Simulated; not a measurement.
# SiS2 (1T monolayer): converging the G0W0 gap

Aim: see how the G0W0 gap of SiS2 (1T monolayer) on PBE moves with empty bands and screening cutoff, and what each rung costs.

Main program and level: unnamed code; G0W0 on PBE, plane waves, PAW; PAW set soft_1.

### Step 1. The starting structure

The cell holds 3 atoms: 1 Si and 2 S. Its edges and angles: a = 3.301 Å, b = 3.301 Å, c = 28.500 Å, α = 90.0°, β = 90.0°, γ = 120.0°. Vacuum lies along c.

The structure was relaxed with PBE. The runs that relaxed it are not among those shown. The Coulomb interaction is cut off across the vacuum.

### Step 2. 85 empty bands, screening to 27 eV

G0W0 replaces the xc potential by the self-energy, built once from these orbitals. Only a window of levels is corrected, while the sums run over the empty bands that the input names. This step takes PAW set soft_1 files.

Contents of input.yaml:

```yaml
crystal:
  lattice:
    - [3.3007335423, 0.0, 0.0]
    - [-1.6503667711, 2.8585190987, 0.0]
    - [0.0, 0.0, 28.5]
  atoms:
    - { symbol: Si, position: [0.0, 0.0, 0.5] }
    - { symbol: S, position: [0.3333333333, 0.6666666667, 0.5464422457] }
    - { symbol: S, position: [0.6666666667, 0.3333333333, 0.4535577543] }
  periodic: [true, true, false]
kpoints:
  mp_grid: { grid: [6, 6, 1] }
hamiltonian:
  xc: pbe
  pseudopotentials: { kind: paw, paw: { folder: soft_1 } }
scf:
  occupations: { method: fixed }
gw:
  n_empty_bands: 85
  ecut_chi: 27.0
  qp_bands: [v2, c2]
  qp_kpoints: band_edges
  screening: { model: contour_deformation }
```

Started as:

```bash
$ dft run input.yaml --threads 4 --pin off --max-ram 17510MiB --backend cpu --events-out ev --progress --plain --runs-dir out
```

Numbers of over 12 decimals in the logs are rounded to 6 here.

Log:

```text
Engine: dft, aarch64-unknown-linux-gnu
Pseudopotentials: kind: paw
Pseudopotential: Si, paw, valence charge 4, recommended cutoff 420 eV (normal), soft_1/Si.paw
Pseudopotential: S, paw, valence charge 6, recommended cutoff 420 eV (normal), soft_1/S.paw
Functional definition: PBE
  parameter kappa = 0.804
  parameter beta = 0.066725
  exchange = pbe_x(kappa = kappa, mu = beta*pi^2/3)
  correlation = pbe_c(beta = beta)
Crystal: 3 atoms, lattice volume = 268.903 Å³
Basis set: ecut = 420 eV, 5363 PW (Γ)
Bands: 12, of which v1, the nominal top of the filled ones, is band 8 counted from 1 (7 counted from 0)
Symmetry: 12 space group operations
Space group: P-3m1 (ITA 164), of the structure as read, at distance tolerance 6.5e-5 Å
k-points: 7 of 36
Non-local potential: Si, projectors of the file, l = 0: 2, l = 1: 2, l = 2: 1
Non-local potential: S, projectors of the file, l = 0: 2, l = 1: 2, l = 2: 1
PAW form: soft (Blöchl's): semilocal exchange-correlation on the pseudo side does not see the compensation charge
PAW one-centre angular grid: Si, 110 points (default); XC on 64 Gauss nodes
PAW one-centre angular grid: S, 110 points (default); XC on 64 Gauss nodes
Initial density: superposition of atomic densities (neutral atoms: chi_scale 0, normalization atom)
Initial wavefunctions: pseudopotential atomic-orbital guess
Functional: x = pbe(κ = 0.804, μ = 0.219515), c = pbe(β = 0.066725)
SCF iter   1: F=—  HF=-2441.861221 eV  |F-HF|=—  |Δ(HF+E_count)|=         —  Δρ=1.96e-2  dr2=1.02e0  ethr=3.10e-3  ⟨swp⟩=9.4  Hψ=748  notcnv=0  defer=12
preconditioner: auto → none  [insulator: Δε(μ)=1.757 eV  Ē_g=11.121 eV  n_scr=14 (ndim 8)  ℏωp=9.1 eV  f_vac=0.754  ε∞_Penn≈1.7]
SCF iter   2: F=—  HF=-2441.592574 eV  |F-HF|=—  |Δ(HF+E_count)|=   2.69e-1  Δρ=8.12e-3  dr2=9.58e-2  ethr=3.10e-3  ⟨swp⟩=3.3  Hψ=240  notcnv=0  defer=12
SCF iter   3: F=—  HF=-2441.584944 eV  |F-HF|=—  |Δ(HF+E_count)|=   7.63e-3  Δρ=2.84e-3  dr2=1.43e-2  ethr=5.99e-4  ⟨swp⟩=3.1  Hψ=160  notcnv=0  defer=13
SCF iter   4: F=—  HF=-2441.586422 eV  |F-HF|=—  |Δ(HF+E_count)|=   1.48e-3  Δρ=7.47e-4  dr2=6.41e-3  ethr=8.91e-5  ⟨swp⟩=4.6  Hψ=214  notcnv=0  defer=13
SCF iter   5: F=—  HF=-2441.584917 eV  |F-HF|=—  |Δ(HF+E_count)|=   1.50e-3  Δρ=2.50e-4  dr2=1.85e-4  ethr=4.01e-5  ⟨swp⟩=3.3  Hψ=155  notcnv=0  defer=13
SCF iter   6: F=—  HF=-2441.584975 eV  |F-HF|=—  |Δ(HF+E_count)|=   5.81e-5  Δρ=2.17e-4  dr2=3.17e-4  ethr=1.16e-6  ⟨swp⟩=4.1  Hψ=243  notcnv=0  defer=13
SCF iter   7: F=—  HF=-2441.584898 eV  |F-HF|=—  |Δ(HF+E_count)|=   7.76e-5  Δρ=4.57e-5  dr2=1.38e-5  ethr=1.16e-6  ⟨swp⟩=3.0  Hψ=165  notcnv=0  defer=14
SCF iter   8: F=-2441.584895 eV  HF=-2441.584895 eV  |F-HF|=7.48e-9  |Δ(HF+E_count)|=   2.62e-6  Δρ=4.03e-6  dr2=3.52e-8  ethr=6.25e-10  ⟨swp⟩=15.3  Hψ=996  notcnv=0
SCF 1 converged in 8 iterations: F = -2441.584895 eV  dr2 = 3.52e-8
  greatest PAW one-centre occupation: 0.864 electrons in one spin orbital (limit 2), on the S atom at site 2 (counted from 0), in its partial waves of l = 0
NSCF: frozen V_eff on 7 k-points
G₀W₀ screening: q 1/7
[... further progress lines ...]
SCF converged after 8 iterations
Free energy (F): -2441.584895 eV
Harris-Foulkes:  -2441.584895 eV  (|F-HF|=7.48e-9)
Internal energy: -2441.584895 eV  (E = F + TS)
E sigma→0 (E₀):  -2441.584895 eV
Fermi energy:    -6.480871 eV
--- Per-component energies (eV) ---
  E_band       = -191.036804
  E_kinetic    = 256.317112
  E_local      = -14108.843937  (includes V_loc(G=0)·N_el)
  E_nonlocal   = 89.386256
  E_hartree    = 6903.874501
  E_xc         = -235.296459
  E_vxc        = -214.717142  (∫ρ·V_xc dr)
  E_paw        = -1728.480620  (= ΣΔE_a)
  E_vpaw       = -20.920397  (= ΣTr[D̂ρ^β])
  E_aug_tail   = 0.000032  (compensation charges beyond the density's cutoff)
  E_ewald      = 6381.458220
  E_smearing   = -0.000000  (= −TS)
  E_closure    = 0.000000  (closes the sum)
  Σ components = -2441.584895   (vs F -2441.584895, Δ=0.00e0)
--- Band table (eV; the first three rows and the last of 7) ---
  k-point 0: bands = [... 4 lower, -6.9064, -6.9064, -6.8503, -6.8503, -2.6396, -1.9373, -1.2752, -1.2752]
  k-point 1: bands = [... 4 lower, -8.0677, -7.9899, -7.4175, -6.4809, -2.8127, -1.0315 (-1.0315°), -0.5327, -0.2580]
  k-point 2: bands = [... 4 lower, -9.3248, -9.0596, -7.2941, -6.8428, -4.3638, -1.1407, -0.7461, 0.4027]
  k-point 6: bands = [... 4 lower, -11.2483, -10.7701, -7.4930, -7.4930, -3.3119, 0.0808, 0.0808, 1.3743]
  ° read free of the cell's end (the report's vacuum.weakly_bound_levels)
--- G₀W₀: contour deformation, 6 samples at zero and on the imaginary axis and 2 off it, 36 q-points, 85 empty bands' worth ---
  eigenvalues of the whole cell's RPA ε∞ on this k-mesh (on a slab, of 1 + 4πα/V) = 1.1543, 2.4783, 2.4783; static W/v taken at q = 0 is 0.586999
  gw.qp_kpoints: band_edges: 6 of 7 stored k-points solved, in 1 pass; an edge of the gap read off the rows below is read off those points alone
    valence top: of the k-points left out ik 5 came nearest to being solved in a further pass, in band 8 (counted from 1, as in the quasiparticle table): it holds the edge there only if its correction is more favourable than any solved in that band by at least 0.616 eV; those differ by 0.241 eV
    conduction bottom: of the k-points left out ik 5 came nearest to being solved in a further pass, in band 9 (counted from 1, as in the quasiparticle table): it holds the edge there only if its correction is more favourable than any solved in that band by at least 1.513 eV; those differ by 0.263 eV
    ik  band        ε_KS         Σx   Σc(E_QP)       V_xc       Z   E_QP_lin       E_QP  E_QP is
     0     7     -6.8503   -18.3712     2.3651   -15.8429  0.7755    -7.0140    -7.0136  root
     0     8     -6.8503   -18.3712     2.3651   -15.8429  0.7755    -7.0140    -7.0136  root
     0     9     -2.6396    -9.9668    -3.3781   -14.6772  0.7978    -1.2757    -1.3073  root
     0    10     -1.9373    -8.5530    -3.6465   -13.5476  0.7948    -0.5544    -0.5892  root
     1     7     -7.4175   -17.5568     2.7597   -14.3341  0.7596    -7.8853    -7.8805  root
     1     8     -6.4809   -18.3443     2.2207   -16.0019  0.7758    -6.6028    -6.6025  root
     1     9     -2.8127    -9.5221    -3.3776   -14.3018  0.7812    -1.3663    -1.4106  root
     1    10     -1.0315    -7.1658    -3.3221   -11.6392  0.8056     0.1415     0.1197  root
     2     7     -7.2941   -17.8434     2.6934   -14.7561  0.7606    -7.6913    -7.6880  root
     2     8     -6.8428   -18.1601     2.3122   -15.6712  0.7710    -7.0199    -7.0194  root
     2     9     -4.3638    -9.1731    -2.9972   -13.4098  0.7906    -3.0979    -3.1243  root
     2    10     -1.1407    -6.3686    -3.5136   -11.0629  0.8010     0.0652     0.0399  root
     3     7     -7.4888   -17.6518     2.6825   -14.5769  0.7572    -7.8848    -7.8812  root
     3     8     -7.0590   -18.1108     2.3814   -15.5254  0.7682    -7.2637    -7.2630  root
     3     9     -5.0753    -9.0868    -2.8415   -13.0981  0.7937    -3.8843    -3.9054  root
     3    10     -1.3367    -7.4369    -3.6797   -12.3958  0.7786    -0.0480    -0.0574  root
     4     7     -7.8377   -17.4443     2.4550   -14.6860  0.7578    -8.1428    -8.1410  root
     4     8     -6.9785   -17.8580     2.5570   -14.9499  0.7668    -7.3319    -7.3296  root
     4     9     -2.8142   -10.3339    -3.2811   -15.0482  0.7749    -1.3341    -1.3809  root
     4    10     -0.8773    -7.4180    -3.8348   -12.5887  0.7811     0.4932     0.4587  root
     6     7     -7.4930   -17.8392     2.6687   -14.8076  0.7565    -7.8591    -7.8558  root
     6     8     -7.4930   -17.8392     2.6687   -14.8076  0.7565    -7.8591    -7.8558  root
     6     9     -3.3119    -9.3771    -3.1780   -13.8589  0.7813    -1.9712    -2.0081  root
     6    10      0.0808    -7.0796    -3.7872   -12.1758  0.7893     1.4417     1.3898  root
```

Elapsed: 9.1 s, on 4 threads of Arm Neoverse V1, shared host; peak memory 0.54 GiB; 34 s of CPU time.

This step gave:

| Property | Result |
| --- | --- |
| bands summed | 93 |
| plane waves in the screening matrix | 103 |
| q-points in the mesh | 36 |
| G0W0 gap on the mesh | 2.697 eV |
| k of the valence top | 0, 0.1667, 0 |
| k of the conduction bottom | 0, -0.5, 0 |
| starting gap on the mesh | 1.406 eV |
| Z at the valence top | 0.7758 |
| Z at the conduction bottom | 0.7937 |
| least direct G0W0 gap on the computed points | 3.358 eV |

The gap on the mesh goes from 1.41 eV to 2.70 eV, a correction of +1.29 eV. Between the two edge states, bare exchange in place of the xc potential would open the gap by 6.35 eV, and correlation takes back 5.06 eV.

### Step 3. 242 empty bands, screening to 54 eV

Bands and screening cutoff are moved together, since each hides the error of the other.

input.yaml, as its differences from that of step 2:

```diff
@@ -18,4 +18,4 @@
 gw:
-  n_empty_bands: 85
-  ecut_chi: 27.0
+  n_empty_bands: 242
+  ecut_chi: 54.0
   qp_bands: [v2, c2]
```

Log:

```text
[...]
Crystal: 3 atoms, lattice volume = 268.903 Å³
Basis set: ecut = 420 eV, 5363 PW (Γ)
Bands: 12, of which v1, the nominal top of the filled ones, is band 8 counted from 1 (7 counted from 0)
Symmetry: 12 space group operations
[...]
k-points: 7 of 36
[...]
SCF iter   1: F=—  HF=-2441.861221 eV  |F-HF|=—  |Δ(HF+E_count)|=         —  Δρ=1.96e-2  dr2=1.02e0  ethr=3.10e-3  ⟨swp⟩=9.4  Hψ=748  notcnv=0  defer=12
[...]
SCF iter   8: F=-2441.584895 eV  HF=-2441.584895 eV  |F-HF|=7.48e-9  |Δ(HF+E_count)|=   2.62e-6  Δρ=4.03e-6  dr2=3.52e-8  ethr=6.25e-10  ⟨swp⟩=15.3  Hψ=996  notcnv=0
SCF 1 converged in 8 iterations: F = -2441.584895 eV  dr2 = 3.52e-8
[...]
NSCF: frozen V_eff on 7 k-points
G₀W₀ screening: q 1/7
[... further progress lines ...]
SCF converged after 8 iterations
Free energy (F): -2441.584895 eV
[...]
Internal energy: -2441.584895 eV  (E = F + TS)
E sigma→0 (E₀):  -2441.584895 eV
Fermi energy:    -6.480871 eV
[...]
--- Band table (eV; the first three rows and the last of 7) ---
  k-point 0: bands = [... 4 lower, -6.9064, -6.9064, -6.8503, -6.8503, -2.6396, -1.9373, -1.2752, -1.2752]
  k-point 1: bands = [... 4 lower, -8.0677, -7.9899, -7.4175, -6.4809, -2.8127, -1.0315 (-1.0315°), -0.5327, -0.2580]
  k-point 2: bands = [... 4 lower, -9.3248, -9.0596, -7.2941, -6.8428, -4.3638, -1.1407, -0.7461, 0.4027]
  k-point 6: bands = [... 4 lower, -11.2483, -10.7701, -7.4930, -7.4930, -3.3119, 0.0808, 0.0808, 1.3743]
  ° read free of the cell's end (the report's vacuum.weakly_bound_levels)
[...]
bands read: the sum over 250 bands ends inside a degenerate multiplet in 1 slot, whose members it reads at an even weight; the widest, k=6: bands 250 to 251 (counted from 1) at 1/2 each
[...]
0     7     -6.8503   -18.3712     2.0359   -15.8429  0.7643    -7.3467    -7.3428  root
     0     8     -6.8503   -18.3712     2.0359   -15.8429  0.7643    -7.3467    -7.3428  root
     0     9     -2.6396    -9.9668    -3.6650   -14.6772  0.7873    -1.5767    -1.5942  root
     0    10     -1.9373    -8.5530    -3.9741   -13.5476  0.7852    -0.8995    -0.9168  root
     1     7     -7.4175   -17.5568     2.5120   -14.3341  0.7510    -8.1398    -8.1281  root
     1     8     -6.4809   -18.3443     1.8996   -16.0019  0.7641    -6.9267    -6.9236  root
     1     9     -2.8127    -9.5221    -3.7020   -14.3018  0.7702    -1.7127    -1.7351  root
     1    10     -1.0315    -7.1658    -3.5913   -11.6392  0.7978    -0.1371    -0.1494  root
[...]
6     7     -7.4930   -17.8392     2.4058   -14.8076  0.7473    -8.1276    -8.1186  root
     6     8     -7.4930   -17.8392     2.4058   -14.8076  0.7473    -8.1276    -8.1186  root
     6     9     -3.3119    -9.3771    -3.4494   -13.8589  0.7709    -2.2580    -2.2796  root
     6    10      0.0808    -7.0796    -4.0905   -12.1758  0.7787     1.1104     1.0864  root
```

Elapsed: 34 s, on 4 threads; peak memory 1.2 GiB.

This step gave:

```yaml
bands_summed: 250
plane_waves_in_the_screening_matrix: 197
q_points_in_the_mesh: 36
g0w0_gap_on_the_mesh: 2.766 eV
k_of_the_valence_top: 0, 0.1667, 0
k_of_the_conduction_bottom: 0, -0.5, 0
starting_gap_on_the_mesh: 1.406 eV
z_at_the_valence_top: 0.7641
z_at_the_conduction_bottom: 0.7840
least_direct_g0w0_gap_on_the_computed_points: 3.405 eV
```

Against the run with 6×6×1 mesh, 85 empty bands, screening to 27 eV, PAW set soft_1 files, the gap moves by +0.07 eV.

### Step 4. 521 empty bands, screening to 90 eV

input.yaml, as its differences from that of step 3:

```diff
@@ -17,5 +17,6 @@
   occupations: { method: fixed }
+  convergence: { dr2_threshold: 1.0e-10 }
 gw:
-  n_empty_bands: 242
-  ecut_chi: 54.0
+  n_empty_bands: 521
+  ecut_chi: 90.0
   qp_bands: [v2, c2]
```

Log:

```text
[...]
Crystal: 3 atoms, lattice volume = 268.903 Å³
Basis set: ecut = 420 eV, 5363 PW (Γ)
Bands: 12, of which v1, the nominal top of the filled ones, is band 8 counted from 1 (7 counted from 0)
Symmetry: 12 space group operations
[...]
k-points: 7 of 36
[...]
1    10     -1.0312    -7.1655    -3.7451   -11.6387  0.7950    -0.2949    -0.3031  root
[...]
6     7     -7.4927   -17.8392     2.1645   -14.8076  0.7434    -8.3788    -8.3598  root
     6     8     -7.4927   -17.8392     2.1645   -14.8076  0.7434    -8.3788    -8.3598  root
     6     9     -3.3116    -9.3770    -3.6356   -13.8588  0.7672    -2.4521    -2.4656  root
     6    10      0.0811    -7.0796    -4.2682   -12.1756  0.7744     0.9223     0.9090  root
[key lines of the parts left out:]
SCF converged after 10 iterations
Free energy (F): -2441.584895 eV
Fermi energy:    -6.480594 eV
```

Wall time 2.4 min (4 threads); peak memory 2.8 GiB.

Numbers from this step:

```
bands summed                                 : 529
plane waves in the screening matrix          : 555
G0W0 gap on the mesh                         : 2.886 eV
k of the valence top                         : 0, 0.1667, 0
k of the conduction bottom                   : 0, -0.5, 0
starting gap on the mesh                     : 1.406 eV
least direct G0W0 gap on the computed points : 3.501 eV
```

Against the run with 6×6×1 mesh, 242 empty bands, screening to 54 eV, PAW set soft_1 files, the gap moves by +0.12 eV.

### Step 5. 957 empty bands, screening to 135 eV

input.yaml, as its differences from that of step 4:

```diff
@@ -17,6 +17,5 @@
   occupations: { method: fixed }
-  convergence: { dr2_threshold: 1.0e-10 }
 gw:
-  n_empty_bands: 521
-  ecut_chi: 90.0
+  n_empty_bands: 957
+  ecut_chi: 135.0
   qp_bands: [v2, c2]
```

Log:

```text
[...]
Crystal: 3 atoms, lattice volume = 268.903 Å³
Basis set: ecut = 420 eV, 5363 PW (Γ)
Bands: 12, of which v1, the nominal top of the filled ones, is band 8 counted from 1 (7 counted from 0)
Symmetry: 12 space group operations
[...]
k-points: 7 of 36
[...]
1    10     -1.0315    -7.1658    -3.8585   -11.6392  0.7936    -0.4109    -0.4166  root
[...]
6     7     -7.4930   -17.8392     2.0013   -14.8076  0.7416    -8.5506    -8.5233  root
     6     8     -7.4930   -17.8392     2.0013   -14.8076  0.7416    -8.5506    -8.5233  root
     6     9     -3.3119    -9.3771    -3.7656   -13.8589  0.7658    -2.5864    -2.5958  root
     6    10      0.0808    -7.0796    -4.3870   -12.1758  0.7715     0.7989     0.7900  root
[key lines of the parts left out:]
SCF converged after 8 iterations
Free energy (F): -2441.584895 eV
Fermi energy:    -6.480871 eV
```

Run time: 10 min. Hardware: 4 threads; peak memory 6.3 GiB; 41 min of CPU time.

This step gave:

- bands summed: 965
- plane waves in the screening matrix: 961
- G0W0 gap on the mesh: 2.970 eV
- k of the valence top: 0, 0.1667, 0
- k of the conduction bottom: 0, -0.5, 0
- starting gap on the mesh: 1.406 eV
- least direct G0W0 gap on the computed points: 3.572 eV

Against the run with 6×6×1 mesh, 521 empty bands, screening to 90 eV, PAW set soft_1 files, the gap moves by +0.08 eV.

[end of part 1 of 2]

[Paths, hosts, dates, memory and timing lines, banners, echoed tables and standing remarks are left out of the program output.]

[Logs are printed without paths, hosts, clocks, repeated set-up lines and the standing remarks that a program may print on its own settings, such as how far it seeks lower states.]

[Runs of the session that timed out or met a known fault of the program may be left out.]

[Cells called generated may have been cut or substituted from an entry of the Crystallography Open Database or the Materials Project.]

[Hosts, paths, dates, database ids (printed as entryN), source tags and the programs' standing remarks are cut or masked in the printed files.]
